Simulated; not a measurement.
# Li(110) slab, 5 layers: a soft mode frozen in

Aim: this structure of Li(110) slab, 5 layers is to be tested for unstable modes, and one is followed downhill.

Program: an electronic-structure code. Level of theory: DFT PBEsol, scalar-relativistic, plane waves, PAW; PAW set soft_1. Results are calculated unless marked as measured.

## 1. The structure

The cell holds 5 atoms: 5 Li. Cell: a = 3.026 Å, b = 3.026 Å, c = 43.542 Å, α = 90.0°, β = 90.0°, γ = 65.5°. Vacuum lies along c.

## 2. The dispersion

The cell comes from relaxations at this level that are not shown. Stability and thermal properties need the whole zone. Linear response on a 4×4×1 q mesh gives force constants as far as a supercell of that size would.

Input file input.yaml:

```yaml
crystal:
  lattice:
    - [1.6378411399, 2.5445227772, 0.0]
    - [-1.6378411399, 2.5445227772, 0.0]
    - [0.0, 0.0, 43.542428472]
  atoms:
    - { symbol: Li, position: [0.0, 0.0, 0.1521231316] }
    - { symbol: Li, position: [0.5, 0.5, 0.2063741612] }
    - { symbol: Li, position: [0.0, 0.0, 0.2626313093] }
    - { symbol: Li, position: [0.5, 0.5, 0.3188884574] }
    - { symbol: Li, position: [0.0, 0.0, 0.373139487] }
  periodic: [true, true, false]
kpoints:
  mp_grid: { grid: [12, 12, 1] }
hamiltonian:
  xc: pbesol
  pseudopotentials: { kind: paw, paw: { folder: soft_1 }, xc_functional: pbe }
scf:
  occupations: { method: methfessel_paxton, width: 0.2 }
output:
  eigenvalues: true
phonons:
  method: dfpt
  qmesh: [4, 4, 1]
  temperatures: { t_max: 1000, t_step: 50 }
  qpath:
    path: [[0.0, 0.0, 0.0], [0.5, 0.5, 0.0], [0.6464212, 0.3535788, 0.0]]
    npoints: 10
```

Started as:

```console
> dft run input.yaml --threads 8 --pin off --max-ram 16384MiB --backend cpu --events-out ev --progress --plain --runs-dir out
```

Numbers of over 12 decimals in the logs are rounded to 6 here.

The log of the run:

```text
Warning: crystal.symmetry: narrowed to the stabiliser of the run's FFT grids — unitary ops 8 → 4. A phonons.method: dfpt run fills in the rows of the dynamical matrix that it does not solve by its symmetry operations, which is exact only for operations that map its FFT grids onto themselves: filled in by any other, the frequencies could depend on the order in which like atoms are typed, or, by more than the grids' own error, on where the crystal sits among the grids' points. Excluded: 4 operations. The run can therefore solve more perturbations, solve them on more k-points, or both, and cost more. [rest of the remark cut]
Engine: dft, aarch64-unknown-linux-gnu
Pseudopotentials: kind: paw
Pseudopotential: Li, paw, valence charge 3, recommended cutoff 420 eV (normal), soft_1/Li.paw
Functional definition: PBEsol
  exchange = pbesol_x
  correlation = pbesol_c
Crystal: 5 atoms, lattice volume = 362.928 Å³
Basis set: ecut = 420 eV, 7045 PW (Γ), exchange–correlation on 48×48×600 points (8 copies of the dense FFT grid, shifted against one another)
Bands: 13, of which v1, the nominal top of the filled ones, is band 8 counted from 1 (7 counted from 0)
Symmetry: 8 space group operations
k-points: 43 of 144 (irreducible under 4 space group operations)
Non-local potential: Li, projectors of the file, l = 0: 3, l = 1: 2, l = 2: 1
PAW form: soft (Blöchl's): semilocal exchange-correlation on the pseudo side does not see the compensation charge
PAW one-centre angular grid: Li, 110 points (default); XC on 64 Gauss nodes
Initial density: superposition of atomic densities (neutral atoms: chi_scale 0, normalization atom)
Initial wavefunctions: pseudopotential atomic-orbital guess
Functional: x = pbesol(κ = 0.804, μ = 0.123457), c = pbesol(β = 0.046)
SCF iter   1: F=—  HF=-1015.316957 eV  |F-HF|=—  |Δ(HF+E_count)|=         —  Δρ=7.53e-3  dr2=7.06e0  ethr=3.10e-3  ⟨swp⟩=12.2  Hψ=5817  notcnv=0
preconditioner: auto → LDOS  [metal: Δε(μ)=0.047 eV  Ē_g=4.211 eV  σ=0.200 eV  W_gap=0.19  n_scr=22 (ndim 8)  ℏωp=4.4 eV  f_vac=0.638  D(μ)=1.84/eV (n_scr^D=12)  β→1.0]
SCF iter   2: F=—  HF=-1015.871387 eV  |F-HF|=—  |Δ(HF+E_count)|=   5.54e-1  S|Δr|=    0.00e0  Δρ=1.30e-2  dr2=2.68e1  ethr=3.10e-3  ⟨swp⟩=7.5  Hψ=6616  notcnv=0  recentre
automatic band count: the SCF goes on with 18 bands, as 13 were too few: the levels above may hold too much charge
SCF iter   3: F=—  HF=-1014.545125 eV  |F-HF|=—  |Δ(HF+E_count)|=    1.33e0  S|Δr|=    0.00e0  Δρ=2.97e-3  dr2=1.12e0  ethr=3.10e-3  ⟨swp⟩=5.7  Hψ=2208  notcnv=0  defer=96
SCF iter   4: F=—  HF=-1014.455952 eV  |F-HF|=—  |Δ(HF+E_count)|=   8.92e-2  S|Δr|=    0.00e0  Δρ=1.25e-3  dr2=1.62e-1  ethr=3.10e-3  ⟨swp⟩=3.0  Hψ=1369  notcnv=0  defer=109
SCF iter   5: F=—  HF=-1014.446703 eV  |F-HF|=—  |Δ(HF+E_count)|=   9.25e-3  S|Δr|=    0.00e0  Δρ=2.26e-4  dr2=2.37e-3  ethr=1.08e-3  ⟨swp⟩=1.6  Hψ=841  notcnv=0  defer=108
SCF iter   6: F=—  HF=-1014.446390 eV  |F-HF|=—  |Δ(HF+E_count)|=   3.14e-4  S|Δr|=    0.00e0  Δρ=1.11e-4  dr2=1.37e-3  ethr=1.58e-5  ⟨swp⟩=1.7  Hψ=779  notcnv=0  defer=108
SCF iter   7: F=—  HF=-1014.446291 eV  |F-HF|=—  |Δ(HF+E_count)|=   9.92e-5  S|Δr|=    0.00e0  Δρ=3.54e-5  dr2=1.59e-4  ethr=9.10e-6  ⟨swp⟩=1.1  Hψ=669  notcnv=0  defer=108
SCF iter   8: F=—  HF=-1014.446274 eV  |F-HF|=—  |Δ(HF+E_count)|=   1.68e-5  S|Δr|=    0.00e0  Δρ=5.62e-6  dr2=5.34e-6  ethr=1.06e-6  ⟨swp⟩=1.5  Hψ=723  notcnv=0  defer=108
SCF iter   9: F=—  HF=-1014.446273 eV  |F-HF|=—  |Δ(HF+E_count)|=   4.47e-7  S|Δr|=    0.00e0  Δρ=1.67e-6  dr2=5.59e-7  ethr=3.56e-8  ⟨swp⟩=1.6  Hψ=727  notcnv=0  defer=108
SCF iter  10: F=—  HF=-1014.446264 eV  |F-HF|=—  |Δ(HF+E_count)|=   9.14e-6  S|Δr|=    0.00e0  Δρ=2.85e-7  dr2=6.57e-9  ethr=3.73e-9  ⟨swp⟩=1.5  Hψ=809  notcnv=0  defer=108
SCF iter  11: F=—  HF=-1014.446264 eV  |F-HF|=—  |Δ(HF+E_count)|=  1.48e-10  S|Δr|=    0.00e0  Δρ=3.26e-8  dr2=1.38e-11  ethr=4.38e-11  ⟨swp⟩=1.8  Hψ=745  notcnv=0  defer=108
SCF iter  12: F=-1014.446264 eV  HF=-1014.446264 eV  |F-HF|=2.00e-11  |Δ(HF+E_count)|=  9.28e-11  S|Δr|=    0.00e0  Δρ=6.37e-9  dr2=8.04e-13  ethr=1.00e-12  ⟨swp⟩=25.1  Hψ=7978  notcnv=0
SCF 1 converged in 12 iterations: F = -1014.446264 eV  dr2 = 8.04e-13
  greatest PAW one-centre occupation: 1.000 electrons in one spin orbital (limit 2), on the Li atom at site 4 (counted from 0), in its partial waves of l = 0
phonons: the bands overlap, so this run is a metal and interpolates without the dipole-dipole term. If the crystal is really an insulator or semiconductor, its LO-TO splitting is missing
NSCF: frozen V_eff on 43 k-points
NSCF: frozen V_eff on 43 k-points
DFPT response loops at q = (0, 0, 0) (fractional): preconditioner auto → none (partly filled bands, converged f_vac=0.656); β = 0.50; Broyden in place of MSR1
NSCF: frozen V_eff on 288 k-points
DFPT response loops at q = (0, 0.25, 0) (fractional): mixed as the last ones told, above
NSCF: frozen V_eff on 148 k-points
DFPT response loops at q = (0, -0.5, 0) (fractional): mixed as the last ones told, above
NSCF: frozen V_eff on 156 k-points
DFPT response loops at q = (0.25, 0.25, 0) (fractional): mixed as the last ones told, above
NSCF: frozen V_eff on 288 k-points
DFPT response loops at q = (0.25, -0.5, 0) (fractional): mixed as the last ones told, above
NSCF: frozen V_eff on 156 k-points
DFPT response loops at q = (0.25, -0.25, 0) (fractional): mixed as the last ones told, above
NSCF: frozen V_eff on 86 k-points
DFPT response loops at q = (-0.5, -0.5, 0) (fractional): mixed as the last ones told, above
SCF converged after 12 iterations
Stability not checked: this state was not tested for a lower state beside it, because cold or Methfessel-Paxton smearing, or corrected tetrahedra, fill the levels in a way that the test cannot read (fill_not_monotonic; see scf.lower_state_search)
Free energy (F): -1014.446264 eV
Harris-Foulkes:  -1014.446264 eV  (|F-HF|=2.00e-11)
Internal energy: -1014.447107 eV  (E = F + TS)
E sigma→0 (E₀):  -1014.446475 eV
Entropy (-TS):   0.000843 eV (0.169 meV/atom)
Fermi energy:    -3.266781 eV
--- Per-component energies (eV) ---
  E_band       = -516.675767
  E_kinetic    = 77.573759
  E_local      = -17585.935930  (includes V_loc(G=0)·N_el)
  E_nonlocal   = -98.646038
  E_hartree    = 8611.631551
  E_xc         = -39.962649
  E_vxc        = -51.802417  (∫ρ·V_xc dr)
  E_paw        = -112.658457  (= ΣΔE_a)
  E_vpaw       = -81.129422  (= ΣTr[D̂ρ^β])
  E_aug_tail   = 0.001283  (compensation charges beyond the density's cutoff)
  E_ewald      = 8133.549375
  E_smearing   = 0.000843  (= −TS)
  E_closure    = 0.000000  (closes the sum)
  Σ components = -1014.446264   (vs F -1014.446264, Δ=0.00e0)
--- Band table (eV; the first three rows and the last of 43) ---
  k-point 0: bands = [... 4 lower, -49.1898, -6.7106, -6.3331, -5.5903, -4.5904, -3.5300, -3.0046, -0.3667 (-0.3770°), ... 6 higher]
  k-point 1: bands = [... 4 lower, -49.1894, -6.6085, -6.2310, -5.4867, -4.4820, -3.4095, -2.8689, -0.2526 (-0.2615°), ... 6 higher]
  k-point 2: bands = [... 4 lower, -49.1883, -6.3018, -5.9252, -5.1777, -4.1613, -3.0541, -2.4619, 0.0631 (0.0581°), ... 6 higher]
  k-point 42: bands = [... 4 lower, -49.1771, -3.2811, -2.8435, -1.9203, -0.6298, -0.4919, -0.2619, 0.2320, ... 6 higher]
  ° read free of the cell's end (the report's vacuum.weakly_bound_levels)
--- Phonons (Γ-DFPT): 15 representative perturbations + reference (Σ response iterations 50) ---
  ASR residual: 5.487e-6 → 0.000e0 eV/Å²; symmetrization residual: 6.427e-7 eV/Å²
  The last average, over the group as it would stand without the narrowing to the FFT grids, took up to 1.829e-6 eV/Å² of the zone centre's force constants
  ASR residual per site (eV/Å²): 2.33e-6 5.29e-6 2.21e-6 5.49e-6 2.29e-6
  Γ frequencies (cm⁻¹): -55.65 -50.23 -34.73 -15.73 0.00 0.00 0.00 61.85 102.93 121.62 167.03 185.28 196.29 276.00 320.27
--- Phonons (arbitrary-q DFPT): 7 irreducible q on the 4×4×1 mesh ---
  q = [0.0000, 0.0000, 0.0000] (star 1, of the zone-centre solve; hermiticity 8.76e-7, symmetrization 3.96e-13, taken by the last average 1.25e-6): -55.65 -50.23 -34.73 -15.73 -0.00 -0.00 0.00 61.85 102.93 121.62 167.03 185.28 196.29 276.00 320.27
  q = [0.0000, 0.2500, 0.0000] (star 4, 15 solved perturbations on 144 of 144 k-point pairs: no pair is spared here; hermiticity 5.92e-7, symmetrization 3.44e-9, taken by the last average 1.69e-6): 61.28 71.06 93.52 96.24 124.85 126.85 132.53 173.94 194.95 221.72 225.73 264.60 266.91 289.61 311.30
  q = [0.0000, -0.5000, 0.0000] (star 2, 15 solved perturbations on 74 of 144 k-point pairs; hermiticity 2.36e-6, symmetrization 2.71e-9, taken by the last average 4.25e-7): 91.77 107.71 127.66 134.17 154.36 186.03 189.05 217.69 238.52 248.87 297.39 308.83 315.26 323.23 324.84
  q = [0.2500, 0.2500, 0.0000] (star 2, 15 solved perturbations on 78 of 144 k-point pairs; hermiticity 5.16e-7, symmetrization 3.05e-9, taken by the last average 6.82e-7): -20.27 96.48 128.04 147.18 186.33 201.83 204.15 211.40 217.38 231.86 233.95 237.44 254.15 285.99 321.93
  q = [0.2500, -0.5000, 0.0000] (star 4, 15 solved perturbations on 144 of 144 k-point pairs: no pair is spared here; hermiticity 1.24e-6, symmetrization 2.59e-9, taken by the last average 2.69e-7): 92.32 120.37 143.63 196.89 230.23 231.10 246.33 259.87 278.64 287.67 292.86 301.31 304.49 314.49 319.60
  q = [0.2500, -0.2500, 0.0000] (star 2, 15 solved perturbations on 78 of 144 k-point pairs; hermiticity 8.37e-7, symmetrization 2.85e-9, taken by the last average 3.03e-7): 121.54 132.93 185.02 198.73 217.48 224.40 236.48 237.43 249.08 251.09 251.35 286.30 291.67 309.45 313.79
  q = [-0.5000, -0.5000, 0.0000] (star 1, 15 solved perturbations on 43 of 144 k-point pairs; hermiticity 4.41e-7, symmetrization 1.40e-9, taken by the last average 1.30e-7): -36.26 88.17 180.36 200.92 202.38 240.08 284.23 285.71 301.43 302.12 305.01 314.08 327.46 327.71 339.95
  sum rule: each row above includes the acoustic sum rule's correction from the zone centre's row sums; it moved no ω² by more than (0.46 cm⁻¹)²
  mesh force constants: q→R imaginary residual 2.97e-18; ASR residual 5.487e-6 → 0.000e0 eV/Å²; symmetrization residual 8.882e-16 eV/Å²
  interpolated dispersion: 21 rows × 15 modes
  density of states and harmonic sums: on the 24×24×1 q-mesh, interpolated from the force constants of a 4×4×1 supercell (no non-analytic term)
  largest difference from the sums on the solved wave vectors: F 1.10e-1 eV, S 1.49e-4 and C_V 3.90e-5 eV/K
  zero-point energy: 0.193647 eV/cell   skipped modes (ω ≤ 0): 39, of them read as no rigid motion or as one in doubt: 36 (1.684e-1 modes/cell left out, lowest -55.65 cm⁻¹)   left out of the sums: 1.16e-2 of the cell's modes: C_V's classical limit lies that fraction below 3 k_B per atom; for a crystal, a wire or a layer, F and S can be off by more, and a phonons.interpolated_qmesh denser along its periods is the remedy for the sampling
```

Run time: 7.9 min. Hardware: 8 threads of Arm Neoverse V2, shared host; peak memory 2.2 GiB.

The column dr2 measures how far the density is from self-consistency, as an energy; F and HF (Harris–Foulkes) agree once it is small.

Numbers from this step:

```yaml
gap_on_the_k_mesh: 0 eV
sum_rule_residual_before_enforcement: 5.49e-6 eV/Å²
lowest_frequency_on_the_path: -55.65 cm⁻¹
point_group: mmm
highest_frequency_on_the_path_or_at_a_solved_wavevector: 340 cm⁻¹
area_per_atom: 1.667 Å²
highest_optical_mode_at_the_zone_centre_no_lo_to_term: 320.3 cm⁻¹
lowest_optical_zone_centre_mode: -55.65 cm⁻¹
lowest_mode_on_the_q_mesh_acoustic_modes_at_gamma_apart: -55.65 cm⁻¹
```

Frequencies (cm⁻¹) solved at each irreducible wavevector; negative means imaginary. Frequencies by wavevector, by row:

```csv
q in reciprocal lattice units,star,mode 1,mode 2,mode 3,mode 4,mode 13,mode 14,mode 15
0 0 0,1,-55.6,-50.2,-34.7,-15.7,196.3,276,320.3
0 0.25 0,4,61.3,71.1,93.5,96.2,266.9,289.6,311.3
0 -0.5 0,2,91.8,107.7,127.7,134.2,315.3,323.2,324.8
0.25 0.25 0,2,-20.3,96.5,128,147.2,254.2,286,321.9
0.25 -0.5 0,4,92.3,120.4,143.6,196.9,304.5,314.5,319.6
0.25 -0.25 0,2,121.5,132.9,185,198.7,291.7,309.4,313.8
-0.5 -0.5 0,1,-36.3,88.2,180.4,200.9,327.5,327.7,339.9
```

Interpolated from a 4×4×1 q mesh. The phonon branches at the labelled points (cm⁻¹):

```csv
point,branch 1,branch 2,branch 3,branch 4,branch 12,branch 13,branch 14,branch 15
Γ,-56,-50,-35,-16,185,196,276,320
halfway,-20,96,128,147,237,254,286,322
Y,-36,88,180,201,314,328,328,340
halfway,70,76,164,213,307,321,323,333
C0,109,120,162,203,303,307,319,321
```

Symmetry leaves 7 wavevectors to solve. The lowest mode among them, the acoustic zeros apart, lies at Γ and is imaginary, 55.6i cm⁻¹, so the energy falls along it.

## 3. The mode frozen in, largest atomic shift 0 Å

The mode followed lies at Γ with frequency 55.7i cm⁻¹, the softest among the wavevectors solved. At small amplitude the distorted cell has space group no. 38 by a symmetry search on the positions. The undistorted cell that holds it gives the zero of energy on the same k mesh.

Changes to input.yaml since step 2:

```diff
@@ -20,9 +20,4 @@
 output:
+  forces: true
+  stress: true
   eigenvalues: true
-phonons:
-  method: dfpt
-  qmesh: [4, 4, 1]
-  temperatures: { t_max: 1000, t_step: 50 }
-  qpath:
-    path: [[0.0, 0.0, 0.0], [0.5, 0.5, 0.0], [0.6464212, 0.3535788, 0.0]]
-    npoints: 10
```

The log of the run:

```text
[...]
Crystal: 5 atoms, lattice volume = 362.928 Å³
Basis set: ecut = 420 eV, 7045 PW (Γ), exchange–correlation on 48×48×600 points (8 copies of the dense FFT grid, shifted against one another)
Bands: 13, of which v1, the nominal top of the filled ones, is band 8 counted from 1 (7 counted from 0)
Symmetry: 8 space group operations
[...]
k-points: 43 of 144
[...]
k-point 1: bands = [... 4 lower, -49.1893, -6.6084, -6.2310, -5.4866, -4.4820, -3.4095, -2.8689, -0.2526 (-0.2615°), ... 6 higher]
  k-point 2: bands = [... 4 lower, -49.1882, -6.3017, -5.9252, -5.1776, -4.1613, -3.0540, -2.4619, 0.0631 (0.0581°), ... 6 higher]
  k-point 42: bands = [... 4 lower, -49.1771, -3.2810, -2.8435, -1.9202, -0.6297, -0.4919, -0.2618, 0.2320, ... 6 higher]
  ° read free of the cell's end (the report's vacuum.weakly_bound_levels)
[key lines of the parts left out:]
SCF converged after 10 iterations
Free energy (F): -1014.446264 eV
Fermi energy:    -3.266743 eV
P = ½ c Tr σ = 0.0001 N/m
```

Run time: 3.4 s. Hardware: 8 threads; peak memory 0.88 GiB; 24 s of CPU time.

This step gave:

| Quantity | Value |
| --- | --- |
| energy from the undistorted cell | 0 meV/atom |

## 4. The mode frozen in, largest atomic shift 0.32 Å

The atoms are moved along the unstable eigenvector, the largest shift by 0.32 Å, with the cell fixed.

input.yaml, the sections that differ from step 3:

```yaml
crystal:
  lattice:
    - [1.6378411399, 2.5445227772, 0.0]
    - [-1.6378411399, 2.5445227772, 0.0]
    - [0.0, 0.0, 43.542428472]
  atoms:
    - { symbol: Li, position: [-0.0360704851, -0.0360704851, 0.1521231316] }
    - { symbol: Li, position: [0.5628801603, 0.5628801603, 0.2063741612] }
    - { symbol: Li, position: [-0.0536193503, -0.0536193503, 0.2626313093] }
    - { symbol: Li, position: [0.5628801603, 0.5628801603, 0.3188884574] }
    - { symbol: Li, position: [-0.0360704851, -0.0360704851, 0.373139487] }
  periodic: [true, true, false]
output:
  forces: true
  stress: true
  eigenvalues: true
  write_density: true
  write_potential: true
  elf: true
  volumetric_format: npy
# kpoints, hamiltonian, scf: as in step 3
```

The log of the run:

```text
[...]
Crystal: 5 atoms, lattice volume = 362.928 Å³
Basis set: ecut = 420 eV, 7045 PW (Γ), exchange–correlation on 48×48×600 points (8 copies of the dense FFT grid, shifted against one another)
Bands: 13, of which v1, the nominal top of the filled ones, is band 8 counted from 1 (7 counted from 0)
Symmetry: 4 space group operations
[...]
k-points: 43 of 144 (time reversal used)
[...]
k-point 1: bands = [... 4 lower, -49.1827, -6.6041, -6.2253, -5.4825, -4.4787, -3.4054, -2.8654, -0.2506 (-0.2596°), ... 6 higher]
  k-point 2: bands = [... 4 lower, -49.1815, -6.2974, -5.9191, -5.1726, -4.1566, -3.0487, -2.4591, 0.0691 (0.0639°), ... 6 higher]
  k-point 42: bands = [... 4 lower, -49.1717, -3.1224, -2.7781, -2.0506, -1.3722, -1.2690, 0.4812, 0.5309, ... 6 higher]
  ° read free of the cell's end (the report's vacuum.weakly_bound_levels)
[key lines of the parts left out:]
SCF converged after 10 iterations
Free energy (F): -1014.451680 eV
Fermi energy:    -3.264758 eV
P = ½ c Tr σ = 0.0361 N/m
```

It took 6.2 s on 8 threads; peak memory 0.84 GiB.

Numbers from this step:

| Quantity | Value |
| --- | --- |
| energy from the undistorted cell | -1.001 meV/atom |

The energy, extrapolated to zero smearing, is -1.00 meV/atom against the undistorted cell.

## 5. Energy along the mode, all amplitudes (two of the runs are shown above)

An imaginary frequency means negative curvature, so the energy should fall and then rise again as anharmonic terms take over.

This step gave:

```
depth at the lowest point sampled  : 1.001 meV/atom
largest atomic shift at that point : 0.32 Å
```

Table of energy from the parent by largest atomic shift:

```csv
largest atomic shift (Å),energy from the parent (meV/atom)
0.000,0
0.040,-0.036
0.080,-0.14
0.140,-0.404
0.220,-0.832
0.320,-1.00
0.450,0.845
0.600,8.39
```

Displacement at unit largest shift by atom:

```csv
atom,x (Å),y (Å),z (Å),size
Li1,0.00,-0.57,0.00,0.57
Li2,0.00,1.00,0.00,1.00
Li3,0.00,-0.85,0.00,0.85
Li4,0.00,1.00,0.00,1.00
Li5,0.00,-0.57,0.00,0.57
```

The lowest of the steps tried is at 0.32 Å, 1.00 meV/atom below the parent; the bottom of the well need not coincide with a step.

[end of part 1 of 3]

[Logs are printed without paths, hosts, clocks, repeated set-up lines and the standing remarks that a program may print on its own settings, such as how far it seeks lower states.]

[Hosts, paths, dates, database ids (printed as entryN), source tags and the programs' standing remarks are cut or masked in the printed files.]
